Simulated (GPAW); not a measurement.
**1T-NiCl2 monolayer: simulated STM images**

Aim: Tersoff-Hamann images of 1T-NiCl2 monolayer at several biases.

Calculated with GPAW 26.7.0; GPAW, PAW setups; layer in a repeated cell with vacuum, relaxation of atoms and in-plane cell, in the first sound run; inputs show where later runs differ.

## Step 1: Starting point

The cell holds 3 atoms: 2 Cl and 1 Ni. Cell: a = 3.500 Å, b = 3.500 Å, c = 19.829 Å, α = 90.0°, β = 90.0°, γ = 120.0°. Vacuum lies along c.

## Step 2: Relaxation

The atoms are relaxed first, since the surface dipole, and with it the work function, follows the positions of the outer layers.

Contents of run.py:

```python
import json
import numpy as np
from ase import Atoms
from ase.filters import FrechetCellFilter
from ase.optimize import BFGS
from gpaw import GPAW, PW

slab = Atoms(
    ['Cl', 'Ni', 'Cl'],
    positions=[
        [1.75000, 1.01036, 9.00000],
        [0.00000, 0.00000, 9.91443],
        [-0.00000, 2.02073, 10.82887]],
    cell=[[3.5, 0.0, 0.0], [-1.75, 3.03109, 0.0], [0.0, 0.0, 19.8289]],
    pbc=[True, True, True],
    magmoms=[0.0, 2.0, 0.0])

slab.calc = GPAW(mode=PW(600), xc='PBE', kpts={'size': (9, 9, 1), 'gamma': True},
                 occupations={'name': 'fermi-dirac', 'width': 0.05}, nbands='160%',
                 convergence={'density': 1e-05}, maxiter=200,
                 symmetry={'tolerance': 1e-3}, txt='slab.txt')
result = {}
# The in-plane cell is free; stress needs a cell that repeats along all three vectors
path = []
opt = BFGS(FrechetCellFilter(slab, mask=[1, 1, 0, 0, 0, 1]), maxstep=0.2)
opt.attach(lambda: path.append((slab.get_potential_energy(), slab.positions.tolist(), slab.get_forces().tolist())))
result['relaxed'] = bool(opt.run(fmax=0.02, steps=45))
result['path'] = path
result['cell'] = slab.cell.tolist()
print('in-plane lattice', slab.cell.cellpar().round(4)[[0, 1, 5]])
energy = slab.get_potential_energy()
fermi = slab.calc.get_fermi_level()
v = slab.calc.get_electrostatic_potential().mean((0, 1)) - fermi
n = slab.calc.get_pseudo_density().mean((0, 1))
L = slab.cell[2, 2]
z = np.arange(len(v)) * L / len(v)
low, high = slab.positions[:, 2].min(), slab.positions[:, 2].max()
below, above = np.interp([low - 6.8, high + 6.8], z, v)
slopes = [np.interp(x, z, np.gradient(v, z)) for x in (low - 6.8, high + 6.8)]
eps = np.array([[slab.calc.get_eigenvalues(k, s) for k in range(len(slab.calc.get_ibz_k_points()))]
                for s in range(slab.calc.get_number_of_spins())]) - fermi
top, bottom = eps[eps < 0].max(), eps[eps > 0].min()
dipole = slab.get_dipole_moment()[2]
print(f'energy {energy:.4f} eV, Fermi level {fermi:.4f} eV, dipole {dipole:.5f} e A')
print(f'potential 6.8 A off the faces, from the Fermi level: lower {below:.4f} eV, upper {above:.4f} eV')
print(f'slope of the potential there: lower {slopes[0]:.5f}, upper {slopes[1]:.5f} eV/A')
print(f'nearest levels on the mesh: {top:.4f} and {bottom:.4f} eV')
print('magnetic moment', round(slab.get_magnetic_moment(), 3))
result.update(energy=energy, fermi=fermi, dipole=dipole, below=below, above=above, slopes=slopes, edges=[top, bottom],
              z=z.tolist(), v=v.tolist(), n=n.tolist(), positions=slab.positions.tolist(),
              forces=slab.get_forces(apply_constraint=False).tolist(), moments=slab.get_magnetic_moments().tolist())
json.dump(result, open('result.json', 'w'))
```

Started as:

```console
$ OMP_NUM_THREADS=1 OPENBLAS_NUM_THREADS=1 python run.py
```

Output:

```text
Step          Energy          fmax
BFGS:    0      -11.120878        4.578755
BFGS:    1      -11.812417        3.253636
BFGS:    2      -12.548084        1.091640
BFGS:    3      -12.632849        0.488301
BFGS:    4      -12.654755        0.530528
BFGS:    5      -12.672195        0.570660
BFGS:    6      -12.702432        0.516027
BFGS:    7      -12.729632        0.318057
BFGS:    8      -12.743275        0.140129
BFGS:    9      -12.745570        0.023250
BFGS:   10      -12.745771        0.002076
in-plane lattice [  3.4983   3.4983 120.    ]
energy -12.7458 eV, Fermi level -3.2868 eV, dipole -0.00029 e A
potential 6.8 A off the faces, from the Fermi level: lower 6.0372 eV, upper 6.0382 eV
slope of the potential there: lower -0.00026, upper -0.00027 eV/A
nearest levels on the mesh: -0.5790 and 0.6459 eV
magnetic moment 2.0
```

Run time: 18 min. Hardware: 1 thread of Intel Xeon Platinum 8259CL at 2.50GHz (Skylake/Cascade Lake), shared host; peak memory 0.47 GiB.

Numbers from this step:

- dipole along the normal: -2.88e-4 e·Å
- levels nearest the Fermi level on the mesh: -0.5790, 0.6459 eV from the Fermi level
- site moments: 0.1334, 1.489, 0.1334 μB
- sum of the site moments: 1.756 μB

Table of electrostatic potential energy of an electron (without an applied field's), less the Fermi level, planar mean by z:

z (Å), electrostatic potential energy of an electron (without an applied field's), less the Fermi level, planar mean (eV) and a bar from the least value:
```
        0        6.0 ##############################
        1        6.0 ##############################
        2        6.0 ##############################
        3        6.0 ##############################
        4        6.0 ##############################
        5        6.0 ##############################
        6        6.0 ##############################
        7        5.8 ##############################
        8        0.5 ####################
        9       -6.7 ########
       10       -8.1 #####
       11      -11.1 
       12        2.9 ########################
       13        5.9 ##############################
       14        6.0 ##############################
       15        6.0 ##############################
       16        6.0 ##############################
       17        6.0 ##############################
       18        6.0 ##############################
       19        6.0 ##############################
```

The pseudo valence density, planar mean by z:

| z (Å) | pseudo valence density, planar mean (e/Å³) |
| --- | --- |
| 5.5 | 8.3e-5 |
| 6.0 | 4.3e-4 |
| 6.5 | 0.00227 |
| 7.0 | 0.0124 |
| 7.5 | 0.0686 |
| 8.0 | 0.291 |
| 8.5 | 0.432 |
| 9.0 | 0.495 |
| 9.5 | 0.837 |
| 10.0 | 1.84 |
| 10.5 | 0.542 |
| 11.0 | 0.484 |
| 11.5 | 0.432 |
| 12.0 | 0.191 |
| 12.5 | 0.0384 |
| 13.0 | 0.00689 |
| 13.5 | 0.00128 |
| 14.0 | 2.4e-4 |
| 14.5 | 4.8e-5 |

Site moment by atom:

| atom | site moment (μB) |
| --- | --- |
| Cl1 | 0.13 |
| Ni2 | 1.49 |
| Cl3 | 0.13 |

The relaxation lowered the energy of the cell by 1.62 eV (energies extrapolated to zero smearing; the optimiser's log prints free energies). The largest force left on a free atom is 4.5e-4 eV/Å.

## Step 3: Plane waves, PBE

The work function is the vacuum plateau of the electrostatic potential less the Fermi level; a dipole layer lets the two faces have plateaus of their own.

This step: GPAW, PAW setups; slab in vacuum (GPAW 26.7.0).

The cell differs from the one that the last finished run ended in (c 19.829 → 20.622 Å).

Contents of run.py:

```python
import json
import numpy as np
from ase import Atoms
from ase.dft.stm import STM
from gpaw import GPAW, PW

slab = Atoms(
    ['Cl', 'Ni', 'Cl'],
    positions=[
        [1.74914, 1.00986, 9.00000],
        [-0.00000, 0.00000, 10.31107],
        [0.00000, 2.01974, 11.62214]],
    cell=[[3.49828, -0.0, 0.0], [-1.74914, 3.0296, 0.0], [0.0, 0.0, 20.6221]],
    pbc=[True, True, False],
    magmoms=[0.0, 2.0, 0.0])

slab.calc = GPAW(mode=PW(400), xc='PBE', kpts={'size': (9, 9, 1), 'gamma': True},
                 occupations={'name': 'fermi-dirac', 'width': 0.05}, nbands='160%',
                 convergence={'density': 1e-05}, maxiter=200,
                 poissonsolver={'dipolelayer': 'xy'},
                 symmetry={'tolerance': 1e-3}, txt='slab.txt')
result = {}
energy = slab.get_potential_energy()
fermi = slab.calc.get_fermi_level()
v = slab.calc.get_electrostatic_potential().mean((0, 1)) - fermi
n = slab.calc.get_pseudo_density().mean((0, 1))
L = slab.cell[2, 2]
z = np.arange(len(v)) * L / len(v)
low, high = slab.positions[:, 2].min(), slab.positions[:, 2].max()
below, above = np.interp([low - 6.8, high + 6.8], z, v)
slopes = [np.interp(x, z, np.gradient(v, z)) for x in (low - 6.8, high + 6.8)]
eps = np.array([[slab.calc.get_eigenvalues(k, s) for k in range(len(slab.calc.get_ibz_k_points()))]
                for s in range(slab.calc.get_number_of_spins())]) - fermi
top, bottom = eps[eps < 0].max(), eps[eps > 0].min()
dipole = slab.get_dipole_moment()[2]
print(f'energy {energy:.4f} eV, Fermi level {fermi:.4f} eV, dipole {dipole:.5f} e A')
print(f'potential 6.8 A off the faces, from the Fermi level: lower {below:.4f} eV, upper {above:.4f} eV')
print(f'slope of the potential there: lower {slopes[0]:.5f}, upper {slopes[1]:.5f} eV/A')
print(f'nearest levels on the mesh: {top:.4f} and {bottom:.4f} eV')
print('magnetic moment', round(slab.get_magnetic_moment(), 3))
result.update(energy=energy, fermi=fermi, dipole=dipole, below=below, above=above, slopes=slopes, edges=[top, bottom],
              z=z.tolist(), v=v.tolist(), n=n.tolist(), positions=slab.positions.tolist(),
              forces=slab.get_forces(apply_constraint=False).tolist(), moments=slab.get_magnetic_moments().tolist())

# Images need the states of the whole zone, up to time reversal
slab.calc = slab.calc.fixed_density(symmetry={'point_group': False}, txt='states.txt', nbands='280%',
                                    convergence={'bands': 'CBM+2.3'})
stm = STM(slab)
result['stm'] = []
for bias in [-1.5, 2.0]:
    height = high + 4.0
    current = stm.get_averaged_current(bias, height)
    x, y, h = stm.scan(bias, current)
    i, f = divmod(height / L * stm.ldos.shape[2], 1)
    I = abs((1 - f) * stm.ldos[:, :, int(i)] + f * stm.ldos[:, :, int(i) + 1])
    print(f'bias {bias} V: mean current at 4.0 A {current:.4e}, corrugation {np.ptp(h):.4f} A')
    result['stm'].append(dict(bias=bias, current=current, h=(h - high).tolist(), I=I.tolist()))
json.dump(result, open('result.json', 'w'))
```

Output:

```text
energy -12.6452 eV, Fermi level -3.3905 eV, dipole 0.00040 e A
potential 6.8 A off the faces, from the Fermi level: lower 6.0396 eV, upper 6.0331 eV
slope of the potential there: lower -0.00001, upper 0.00001 eV/A
nearest levels on the mesh: -0.5792 and 0.6461 eV
magnetic moment 2.0
bias -1.5 V: mean current at 4.0 A 1.5967e-06, corrugation 0.1826 A
bias 2.0 V: mean current at 4.0 A 1.6376e-06, corrugation 0.1323 A
```

Run time: 4.8 min. Hardware: 1 thread; peak memory 0.54 GiB.

Numbers from this step:

* dipole along the normal: 4.03e-4 e·Å
* levels nearest the Fermi level on the mesh: -0.5792, 0.6461 eV from the Fermi level
* upper work function: 6.033 eV
* lower work function: 6.040 eV
* site moments: 0.1321, 1.489, 0.1321 μB
* corrugation -1.5: 0.1826 Å
* corrugation 2: 0.1323 Å
* upper ionisation energy: 6.612 eV
* sum of the site moments: 1.753 μB

Electrostatic potential energy of an electron (without an applied field's), less the Fermi level, planar mean against z:

z (Å), electrostatic potential energy of an electron (without an applied field's), less the Fermi level, planar mean (eV) and a bar from the least value:
```
      0.0        6.0 ##############################
      0.5        6.0 ##############################
      1.0        6.0 ##############################
      1.5        6.0 ##############################
      2.0        6.0 ##############################
      2.5        6.0 ##############################
      3.0        6.0 ##############################
      3.5        6.0 ##############################
      4.0        6.0 ##############################
      4.5        6.0 ##############################
      5.0        6.0 ##############################
      5.5        6.0 ##############################
      6.0        6.0 ##############################
      6.5        6.0 ##############################
      7.0        6.0 ##############################
      7.5        5.8 ##############################
      8.0        4.5 ############################
      8.5       -1.7 ###################
      9.0      -14.4 
      9.5       -5.0 ##############
     10.0       -6.0 ############
     10.5       -7.3 ##########
     11.0       -3.9 ###############
     11.5      -13.5 #
     12.0       -5.0 ##############
     12.5        3.8 ###########################
     13.0        5.6 #############################
     13.5        6.0 ##############################
     14.0        6.0 ##############################
     14.5        6.0 ##############################
     15.0        6.0 ##############################
     15.5        6.0 ##############################
     16.0        6.0 ##############################
     16.5        6.0 ##############################
     17.0        6.0 ##############################
     17.5        6.0 ##############################
     18.0        6.0 ##############################
     18.5        6.0 ##############################
     19.0        6.0 ##############################
     19.5        6.0 ##############################
     20.0        6.0 ##############################
     20.5        6.0 ##############################
```

Table of pseudo valence density, planar mean by z:

| z (Å) | pseudo valence density, planar mean (e/Å³) |
| --- | --- |
| 6 | 1.1e-4 |
| 7 | 0.00329 |
| 8 | 0.0974 |
| 9 | 0.431 |
| 10 | 1.17 |
| 11 | 0.483 |
| 12 | 0.410 |
| 13 | 0.0277 |
| 14 | 9.0e-4 |
| 15 | 3.3e-5 |

Tip height over the top atom over a1 and a2. Sample bias -1.5 V, constant current at the mean current 4.0 Å over the top atom.

Values in Å, 12 rows by 16 columns, each cell a mean:
```
3.93 3.93 3.95 3.98 4.00 4.02 4.03 4.04 4.04 4.03 4.02 3.99 3.97 3.94 3.93 3.93
3.94 3.95 3.98 4.02 4.04 4.05 4.05 4.05 4.05 4.04 4.03 4.00 3.97 3.94 3.93 3.93
3.97 3.99 4.03 4.05 4.07 4.08 4.08 4.08 4.06 4.05 4.03 3.99 3.97 3.95 3.93 3.94
3.99 4.02 4.04 4.06 4.08 4.10 4.10 4.08 4.06 4.04 4.01 3.99 3.97 3.95 3.95 3.97
4.01 4.03 4.05 4.07 4.09 4.09 4.08 4.06 4.04 4.02 3.99 3.97 3.95 3.95 3.96 3.98
4.02 4.04 4.05 4.06 4.07 4.07 4.05 4.04 4.02 3.99 3.97 3.95 3.94 3.95 3.96 3.98
4.01 4.03 4.04 4.05 4.05 4.04 4.02 4.01 3.98 3.96 3.95 3.95 3.95 3.95 3.96 3.98
4.00 4.01 4.02 4.02 4.01 4.00 3.99 3.97 3.95 3.95 3.95 3.94 3.95 3.95 3.96 3.98
3.97 3.97 3.97 3.97 3.97 3.97 3.96 3.95 3.94 3.95 3.95 3.95 3.94 3.95 3.96 3.97
3.95 3.94 3.94 3.94 3.95 3.95 3.95 3.95 3.95 3.95 3.95 3.95 3.95 3.95 3.95 3.95
3.93 3.93 3.93 3.93 3.94 3.96 3.97 3.97 3.97 3.97 3.97 3.97 3.96 3.95 3.93 3.93
3.92 3.92 3.93 3.94 3.96 3.98 4.00 4.00 4.01 4.00 4.00 3.98 3.97 3.95 3.93 3.93
```
Columns: a1 from 0 to 0.944; rows upwards: a2 from 0 to 0.944.

Local density of states summed over the bias window over a1 and a2. Sample bias -1.5 V, constant height 4.0 Å over the top atom.

Ten even steps from '0' (1.28 × 1e-6 arbitrary) to '9' (2.30 × 1e-6 arbitrary):
```
000123445544321000
001234566654321000
012356777765321000
123568898865321101
234689999864321111
245789998754221112
346799997643211112
356789876532111112
356788765321100112
345666543211000112
344554432110000112
233333221100000112
222222211000000112
111111111000001111
000011111111111111
000001111111111100
000011222222221100
000012233333221000
```
Columns: a1 from 0 to 0.944; rows upwards: a2 from 0 to 0.944.

Tip height over the top atom over a1 and a2. Sample bias 2 V, constant current at the mean current 4.0 Å over the top atom.

Values in Å, 12 rows by 16 columns, each cell a mean:
```
3.97 3.97 3.97 3.99 4.00 4.01 4.02 4.02 4.02 4.02 4.01 3.99 3.98 3.97 3.97 3.97
3.97 3.97 3.99 4.02 4.03 4.04 4.04 4.04 4.04 4.04 4.03 4.00 3.98 3.97 3.97 3.97
3.98 3.99 4.02 4.05 4.05 4.06 4.06 4.06 4.05 4.05 4.02 4.00 3.98 3.98 3.98 3.98
3.99 4.01 4.03 4.05 4.06 4.08 4.07 4.06 4.04 4.03 4.00 3.99 3.98 3.99 3.99 3.98
4.00 4.02 4.03 4.05 4.06 4.07 4.05 4.04 4.02 4.00 3.99 3.98 3.99 3.99 3.98 3.98
4.00 4.02 4.03 4.05 4.05 4.05 4.04 4.02 4.00 3.99 3.97 3.98 3.98 3.98 3.97 3.98
4.00 4.01 4.03 4.04 4.04 4.03 4.01 4.00 3.98 3.97 3.96 3.96 3.97 3.97 3.97 3.98
3.99 4.00 4.02 4.02 4.01 4.00 3.99 3.98 3.97 3.97 3.96 3.96 3.96 3.97 3.97 3.98
3.98 3.98 3.99 3.98 3.98 3.98 3.99 3.99 3.98 3.97 3.96 3.97 3.98 3.99 3.99 3.98
3.97 3.97 3.97 3.97 3.98 3.99 3.99 3.99 3.98 3.97 3.97 3.98 3.99 3.99 3.98 3.98
3.97 3.97 3.97 3.97 3.98 3.98 3.99 3.98 3.98 3.97 3.98 3.98 3.98 3.98 3.97 3.97
3.97 3.97 3.97 3.97 3.98 3.98 3.99 3.99 4.00 3.99 3.99 3.98 3.98 3.97 3.97 3.97
```
Columns: a1 from 0 to 0.944; rows upwards: a2 from 0 to 0.944.

[end of part 1 of 2]

[Logs are printed without paths, hosts, clocks, repeated set-up lines and the standing remarks that a program may print on its own settings, such as how far it seeks lower states.]

[Hosts, paths, dates, database ids (printed as entryN), source tags and the programs' standing remarks are cut or masked in the printed files.]
